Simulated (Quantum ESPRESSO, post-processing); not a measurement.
# 2H-MoSSe, 1 layer, stepped through biaxial strain, part 7 of 7

What law, if any, do the results for 2H-MoSSe, 1 layer follow against biaxial strain?

Quantum ESPRESSO 7.5; plane-wave DFT, PBE, GBRV ultrasoft pseudopotentials.

So far. Step 7 (Relaxing the ions, -3 %): The relaxation lowers the energy by 7 meV an atom. Step 9 (Relaxation with pw.x, 3 %): The relaxation lowers the energy by 5 meV an atom.

## (11) Relaxation with pw.x, 4 %

m8.relax.in

```
&control
  prefix = 'm8.relax'
  outdir = './out'
  pseudo_dir = './pseudo'
  nstep = 40
  forc_conv_thr = 0.0003
  calculation = 'relax'
  tstress = .true.
/
&system
  ibrav = 0
  nat = 3
  ntyp = 3
  ecutwfc = 50
  ecutrho = 250
  occupations = 'smearing'
  smearing = 'fd'
  degauss = 0.002
/
&electrons
  conv_thr = 1e-09
  mixing_beta = 0.4
  electron_maxstep = 120
  mixing_mode = 'plain'
/
&ions
/
ATOMIC_SPECIES
  Se  78.9710  se_pbe_v1.uspp.F.UPF
  Mo  95.9500  mo_pbe_v1.uspp.F.UPF
  S   32.0600  s_pbe_v1.4.uspp.F.UPF
CELL_PARAMETERS angstrom
  3.37956722584000 0.00000000000000 0.00000000000000
  -1.68978361240000 2.92679107136000 0.00000000000000
  0.00000000000000 0.00000000000000 18.39307137800000
ATOMIC_POSITIONS crystal
  Se  0.333333333300 0.666666666700 0.412568617400
  Mo  0.000000000000 0.000000000000 0.505232674400
  S   0.333333333300 0.666666666700 0.588281965000
K_POINTS automatic
  12 12 1 0 0 0
```

Run with:

```
OMP_NUM_THREADS=1 mpirun -n 4 pw.x -nk 4 -in m8.relax.in > m8.relax.out
```

Log:

```text
[banner, memory and clock lines left out]
Program PWSCF v.7.5 starts
[...]
Message from routine setup:
[...]
number of electrons       =        26.00
     number of Kohn-Sham states=           17
     kinetic-energy cutoff     =      50.0000  Ry
     charge density cutoff     =     250.0000  Ry
[...]
number of k points=    19  Fermi-Dirac smearing, width (Ry)=  0.0020
[...]
Dense  grid:    81805 G-vectors     FFT dimensions: (  36,  36, 180)
[...]
negative rho (up, down):  2.405E-03 0.000E+00
     Starting wfcs are   21 randomized atomic wfcs
[...]
negative rho (up, down):  2.466E-03 0.000E+00
[...]
estimated scf accuracy    <       0.12063731 Ry
[...]
negative rho (up, down):  2.450E-03 0.000E+00
[...]
estimated scf accuracy    <       0.28540268 Ry
[...]
negative rho (up, down):  2.464E-03 0.000E+00
[...]
estimated scf accuracy    <       0.01495545 Ry
[...]
negative rho (up, down):  2.477E-03 0.000E+00
[...]
estimated scf accuracy    <       0.00598276 Ry
[...]
negative rho (up, down):  2.473E-03 0.000E+00
[...]
estimated scf accuracy    <       0.00084894 Ry
[...]
negative rho (up, down):  2.470E-03 0.000E+00
[...]
estimated scf accuracy    <       0.00003855 Ry
[...]
negative rho (up, down):  2.468E-03 0.000E+00
[...]
estimated scf accuracy    <       0.00000593 Ry
[...]
negative rho (up, down):  2.468E-03 0.000E+00
[...]
estimated scf accuracy    <       0.00000101 Ry
[...]
negative rho (up, down):  2.468E-03 0.000E+00
[...]
estimated scf accuracy    <       0.00000041 Ry
[...]
negative rho (up, down):  2.468E-03 0.000E+00
[...]
estimated scf accuracy    <          7.4E-09 Ry
[...]
negative rho (up, down):  2.468E-03 0.000E+00
[...]
estimated scf accuracy    <          8.6E-09 Ry
[...]
negative rho (up, down):  2.468E-03 0.000E+00
[...]
the Fermi energy is     0.0009 ev
!    total energy              =    -207.20099018 Ry
     estimated scf accuracy    <          3.0E-10 Ry
     smearing contrib. (-TS)   =      -0.00000000 Ry
     internal energy E=F+TS    =    -207.20099018 Ry
[...]
one-electron contribution =    -869.75467993 Ry
     hartree contribution      =     435.59901278 Ry
     xc contribution           =     -57.35961761 Ry
     ewald contribution        =     284.31429458 Ry
     convergence has been achieved in  12 iterations
     negative rho (up, down):  2.468E-03 0.000E+00
[...]
Total force =     0.036033     Total SCF correction =     0.000043
[...]
negative rho (up, down):  2.468E-03 0.000E+00
[...]
negative rho (up, down):  2.483E-03 0.000E+00
[...]
negative rho (up, down):  2.480E-03 0.000E+00
[...]
estimated scf accuracy    <       0.00006082 Ry
[...]
negative rho (up, down):  2.478E-03 0.000E+00
[...]
estimated scf accuracy    <       0.00013832 Ry
[...]
negative rho (up, down):  2.477E-03 0.000E+00
[...]
estimated scf accuracy    <       0.00000738 Ry
[...]
negative rho (up, down):  2.476E-03 0.000E+00
[...]
estimated scf accuracy    <       0.00001141 Ry
[...]
negative rho (up, down):  2.475E-03 0.000E+00
[...]
estimated scf accuracy    <       0.00000035 Ry
[...]
negative rho (up, down):  2.475E-03 0.000E+00
[...]
estimated scf accuracy    <       0.00000006 Ry
[...]
negative rho (up, down):  2.475E-03 0.000E+00
[...]
estimated scf accuracy    <          2.5E-09 Ry
[...]
negative rho (up, down):  2.475E-03 0.000E+00
[...]
the Fermi energy is     0.0002 ev
!    total energy              =    -207.20208738 Ry
     estimated scf accuracy    <          8.5E-10 Ry
     smearing contrib. (-TS)   =      -0.00000000 Ry
     internal energy E=F+TS    =    -207.20208738 Ry
[...]
one-electron contribution =    -872.81443836 Ry
     hartree contribution      =     437.12007965 Ry
     xc contribution           =     -57.37828492 Ry
     ewald contribution        =     285.87055625 Ry
     convergence has been achieved in   8 iterations
     negative rho (up, down):  2.475E-03 0.000E+00
[...]
Total force =     0.024797     Total SCF correction =     0.000095
[...]
negative rho (up, down):  2.475E-03 0.000E+00
[...]
negative rho (up, down):  2.491E-03 0.000E+00
[...]
negative rho (up, down):  2.488E-03 0.000E+00
[...]
estimated scf accuracy    <       0.00006955 Ry
[...]
negative rho (up, down):  2.485E-03 0.000E+00
[...]
estimated scf accuracy    <       0.00014209 Ry
[...]
negative rho (up, down):  2.484E-03 0.000E+00
[...]
estimated scf accuracy    <       0.00000837 Ry
[...]
negative rho (up, down):  2.482E-03 0.000E+00
[...]
estimated scf accuracy    <       0.00001310 Ry
[...]
negative rho (up, down):  2.482E-03 0.000E+00
[...]
estimated scf accuracy    <       0.00000041 Ry
[...]
negative rho (up, down):  2.482E-03 0.000E+00
[...]
estimated scf accuracy    <       0.00000007 Ry
[...]
negative rho (up, down):  2.482E-03 0.000E+00
[...]
estimated scf accuracy    <          2.6E-09 Ry
[...]
negative rho (up, down):  2.482E-03 0.000E+00
[...]
estimated scf accuracy    <          9.9E-10 Ry
[...]
negative rho (up, down):  2.482E-03 0.000E+00
[...]
the Fermi energy is    -0.0039 ev
!    total energy              =    -207.20281278 Ry
     estimated scf accuracy    <          8.0E-11 Ry
     smearing contrib. (-TS)   =      -0.00000000 Ry
     internal energy E=F+TS    =    -207.20281278 Ry
[...]
one-electron contribution =    -876.14665841 Ry
     hartree contribution      =     438.77573448 Ry
     xc contribution           =     -57.39892095 Ry
     ewald contribution        =     287.56703210 Ry
     convergence has been achieved in   9 iterations
     negative rho (up, down):  2.482E-03 0.000E+00
[...]
Total force =     0.012081     Total SCF correction =     0.000027
[...]
negative rho (up, down):  2.482E-03 0.000E+00
[...]
negative rho (up, down):  2.497E-03 0.000E+00
[...]
negative rho (up, down):  2.494E-03 0.000E+00
[...]
estimated scf accuracy    <       0.00006249 Ry
[...]
negative rho (up, down):  2.491E-03 0.000E+00
[...]
estimated scf accuracy    <       0.00011806 Ry
[...]
negative rho (up, down):  2.489E-03 0.000E+00
[...]
estimated scf accuracy    <       0.00000734 Ry
[...]
negative rho (up, down):  2.488E-03 0.000E+00
[...]
estimated scf accuracy    <       0.00001127 Ry
[...]
negative rho (up, down):  2.488E-03 0.000E+00
[...]
estimated scf accuracy    <       0.00000037 Ry
[...]
negative rho (up, down):  2.488E-03 0.000E+00
[...]
estimated scf accuracy    <       0.00000006 Ry
[...]
negative rho (up, down):  2.488E-03 0.000E+00
[...]
estimated scf accuracy    <          2.3E-09 Ry
[...]
negative rho (up, down):  2.488E-03 0.000E+00
[...]
estimated scf accuracy    <          7.0E-10 Ry
[...]
negative rho (up, down):  2.488E-03 0.000E+00
[...]
the Fermi energy is    -0.0102 ev
!    total energy              =    -207.20303065 Ry
     estimated scf accuracy    <          4.7E-11 Ry
     smearing contrib. (-TS)   =      -0.00000000 Ry
     internal energy E=F+TS    =    -207.20303065 Ry
[...]
one-electron contribution =    -879.31234723 Ry
     hartree contribution      =     440.34839784 Ry
     xc contribution           =     -57.41884042 Ry
     ewald contribution        =     289.17975915 Ry
     convergence has been achieved in   9 iterations
     negative rho (up, down):  2.488E-03 0.000E+00
[...]
Total force =     0.000476     Total SCF correction =     0.000016
[...]
negative rho (up, down):  2.488E-03 0.000E+00
[...]
negative rho (up, down):  2.487E-03 0.000E+00
[...]
negative rho (up, down):  2.487E-03 0.000E+00
[...]
estimated scf accuracy    <       0.00000009 Ry
[...]
negative rho (up, down):  2.487E-03 0.000E+00
[...]
estimated scf accuracy    <       0.00000016 Ry
[...]
negative rho (up, down):  2.487E-03 0.000E+00
[...]
estimated scf accuracy    <          9.5E-09 Ry
[...]
negative rho (up, down):  2.487E-03 0.000E+00
[...]
estimated scf accuracy    <       0.00000002 Ry
[...]
negative rho (up, down):  2.487E-03 0.000E+00
[...]
estimated scf accuracy    <          5.4E-10 Ry
[...]
negative rho (up, down):  2.487E-03 0.000E+00
[...]
estimated scf accuracy    <          7.6E-11 Ry
[...]
negative rho (up, down):  2.487E-03 0.000E+00
[...]
the Fermi energy is    -0.0101 ev
!    total energy              =    -207.20303098 Ry
     estimated scf accuracy    <          2.9E-12 Ry
     smearing contrib. (-TS)   =      -0.00000000 Ry
     internal energy E=F+TS    =    -207.20303098 Ry
[...]
one-electron contribution =    -879.19253586 Ry
     hartree contribution      =     440.28887635 Ry
     xc contribution           =     -57.41807955 Ry
     ewald contribution        =     289.11870808 Ry
     convergence has been achieved in   7 iterations
     negative rho (up, down):  2.487E-03 0.000E+00
[...]
Total force =     0.000009     Total SCF correction =     0.000003
[...]
negative rho (up, down):  2.487E-03 0.000E+00
[...]
```

Run time: 71 s. Hardware: 4 MPI ranks of Arm Neoverse V2, shared host; peak memory 0.64 GiB.

The steps of the relaxation:

```csv
step,energy less that of the first step (eV),largest force (eV/Å)
1,0.0000,0.6565
2,-0.0149,0.4562
3,-0.0248,0.2234
4,-0.0278,0.0089
5,-0.0278,0.0002
```

The atoms that moved most (Å):

```csv
atom,dx,dy,dz,length
Se1,0.000,0.000,0.042,0.042
S3,0.000,0.000,-0.041,0.041
```

The relaxed structure:

```cif
data_structure
_symmetry_space_group_name_H-M 'P 1'
_symmetry_Int_Tables_number 1
_cell_length_a 3.3796
_cell_length_b 3.3796
_cell_length_c 18.3931
_cell_angle_alpha 90.000
_cell_angle_beta 90.000
_cell_angle_gamma 120.000
_cell_volume 181.93
loop_
_atom_site_label
_atom_site_type_symbol
_atom_site_fract_x
_atom_site_fract_y
_atom_site_fract_z
_atom_site_occupancy
Se1 Se 0.33333 0.66667 0.41485 1
Mo2 Mo 0.00000 0.00000 0.50519 1
S3 S 0.33333 0.66667 0.58604 1
```

The relaxation lowers the energy by 9 meV an atom.

Numbers from this step:

* free energy: -2819.1409 eV
* Fermi energy: -0.0101 eV

## (12) Self-consistent run, 4 %

m8.scf.in

```
&control
  prefix = 'm8.scf'
  outdir = './out'
  pseudo_dir = './pseudo'
  calculation = 'scf'
  tprnfor = .true.
  tefield = .true.
  dipfield = .true.
/
&system
  ibrav = 0
  nat = 3
  ntyp = 3
  ecutwfc = 40
  ecutrho = 200
  occupations = 'smearing'
  smearing = 'fd'
  degauss = 0.002
  edir = 3
  emaxpos = 0.97
  eopreg = 0.04
  eamp = 0.0
  nbnd = 17
/
&electrons
  conv_thr = 1e-09
  mixing_beta = 0.4
  electron_maxstep = 120
  mixing_mode = 'plain'
/
ATOMIC_SPECIES
  Se  78.9710  se_pbe_v1.uspp.F.UPF
  Mo  95.9500  mo_pbe_v1.uspp.F.UPF
  S   32.0600  s_pbe_v1.4.uspp.F.UPF
CELL_PARAMETERS angstrom
  3.37956722584000 0.00000000000000 0.00000000000000
  -1.68978361240000 2.92679107136000 0.00000000000000
  0.00000000000000 0.00000000000000 18.39307137800000
ATOMIC_POSITIONS crystal
  Se  0.333333333300 0.666666666700 0.414852340900
  Mo  0.000000000000 0.000000000000 0.505187804800
  S   0.333333333300 0.666666666700 0.586043111100
K_POINTS automatic
  12 12 1 0 0 0
```

Run with:

```
OMP_NUM_THREADS=1 mpirun -n 4 pw.x -nk 4 -in m8.scf.in > m8.scf.out
```

Log:

```text
[banner, memory and clock lines left out]
Program PWSCF v.7.5 starts
[...]
number of electrons       =        26.00
     number of Kohn-Sham states=           17
     kinetic-energy cutoff     =      40.0000  Ry
     charge density cutoff     =     200.0000  Ry
[...]
number of k points=    74  Fermi-Dirac smearing, width (Ry)=  0.0020
[...]
Dense  grid:    58579 G-vectors     FFT dimensions: (  30,  30, 160)
[...]
negative rho (up, down):  2.518E-03 0.000E+00
[...]
Starting wfcs are   21 randomized atomic wfcs
[...]
negative rho (up, down):  2.579E-03 0.000E+00
[...]
estimated scf accuracy    <       0.12731311 Ry
[...]
negative rho (up, down):  2.570E-03 0.000E+00
[...]
estimated scf accuracy    <       0.49168897 Ry
[...]
negative rho (up, down):  2.575E-03 0.000E+00
[...]
estimated scf accuracy    <       0.02722652 Ry
[...]
negative rho (up, down):  2.593E-03 0.000E+00
[...]
estimated scf accuracy    <       0.01357793 Ry
[...]
negative rho (up, down):  2.595E-03 0.000E+00
[...]
estimated scf accuracy    <       0.00066474 Ry
[...]
negative rho (up, down):  2.589E-03 0.000E+00
[...]
estimated scf accuracy    <       0.00006318 Ry
[...]
negative rho (up, down):  2.587E-03 0.000E+00
[...]
estimated scf accuracy    <       0.00000896 Ry
[...]
negative rho (up, down):  2.585E-03 0.000E+00
[...]
estimated scf accuracy    <       0.00000031 Ry
[...]
negative rho (up, down):  2.585E-03 0.000E+00
[...]
estimated scf accuracy    <       0.00000010 Ry
[...]
negative rho (up, down):  2.585E-03 0.000E+00
[...]
Total length         33.3676 bohr
[...]
estimated scf accuracy    <          5.3E-09 Ry
[...]
negative rho (up, down):  2.585E-03 0.000E+00
[...]
Computed dipole along edir(3) :
        Dipole               -0.0745 Ry au,         -0.1893 Debye
        Dipole field         -0.0008 Ry au,
        Potential amp.        0.0509 Ry
        Total length         33.3676 bohr
[...]
the Fermi energy is    -0.0028 ev
!    total energy              =    -207.20194514 Ry
     estimated scf accuracy    <          7.6E-10 Ry
     smearing contrib. (-TS)   =      -0.00000000 Ry
     internal energy E=F+TS    =    -207.20194514 Ry
[...]
one-electron contribution =    -879.18286759 Ry
     hartree contribution      =     440.28054851 Ry
     xc contribution           =     -57.41839099 Ry
     ewald contribution        =     289.11870812 Ry
     electric field correction =       0.00005680 Ry
     convergence has been achieved in  11 iterations
     negative rho (up, down):  2.585E-03 0.000E+00
[...]
Total force =     0.000291     Total SCF correction =     0.000105
[...]
```

Wall time 28 s (4 MPI ranks); peak memory 0.42 GiB.

This step gave:

| Item | Value |
| --- | --- |
| free energy | -2819.1261 eV |
| Fermi energy | -0.0028 eV |
| dipole along the normal | -0.03941 e·Å |
| valence top, on the run's zero | -0.3845 eV |
| conduction bottom, on the run's zero | 0.3901 eV |
| gap by band count | 0.7746 eV |

## (13) The series side by side

The series in one table, energies over the lowest:

```csv
biaxial strain,energy (eV),gap along the path (eV),upper vacuum level over the valence top of the mesh (eV),lower vacuum level over that top (eV)
-4 %,0.1482,1.529,5.881,5.09
-3 %,0.0817,1.587,5.916,5.133
-2 %,0.0355,1.64,5.953,5.179
-1 %,0.0087,1.68,5.993,5.228
0 %,0.0000,1.562,6.027,5.269
1 %,0.0079,1.347,5.958,5.21
2 %,0.0320,1.143,5.896,5.157
3 %,0.0713,0.9529,5.84,5.11
4 %,0.1246,0.7746,5.791,5.069
```

## (14) By hand

A parabola through the energies within ±2 % has E = 84.66 eV × ε² -0.078 eV × ε; for the curvature, over A = 9.145 Å² this is 84.66 × 1/9.145 × 16.02 = 148 N/m.

## (15) Results

| Property | Result |
| --- | --- |
| C11 + C12 | 148 N/m |
| gap along the path, at -4 % and at 4 % | 1.53, 0.77 eV |
| upper vacuum level over the valence top of the mesh, at -4 % and at 4 % | 5.88, 5.79 eV |
| lower vacuum level over that top, at -4 % and at 4 % | 5.09, 5.07 eV |

What this shows: The series holds 9 members; C11 + C12: 148 N/m (PBE, GBRV ultrasoft). The energy is lowest near zero strain. From -4 % to 4 % the gap along the path goes from 1.53 to 0.77 eV by way of 1.68 at -1 %. From -4 % to 4 % the upper vacuum level over the valence top of the mesh goes from 5.88 to 5.79 eV by way of 6.03 at 0 %. From -4 % to 4 % the lower vacuum level over that top goes from 5.09 to 5.07 eV by way of 5.27 at 0 %. Semilocal gaps are too small; the 1×1 cell can't ripple over many cells under compression as a free sheet would. No spin-orbit coupling.

[Logs are printed without paths, hosts, clocks, repeated set-up lines and the standing remarks that a program may print on its own settings, such as how far it seeks lower states.]

[Hosts, paths, dates, database ids (printed as entryN), source tags and the programs' standing remarks are cut or masked in the printed files.]

[Maps of the electrostatic potential energy from the unnamed code leave out the sawtooth potential of an applied field or a dipole correction, so their vacuum need not be flat; planar profiles and work functions include it.]
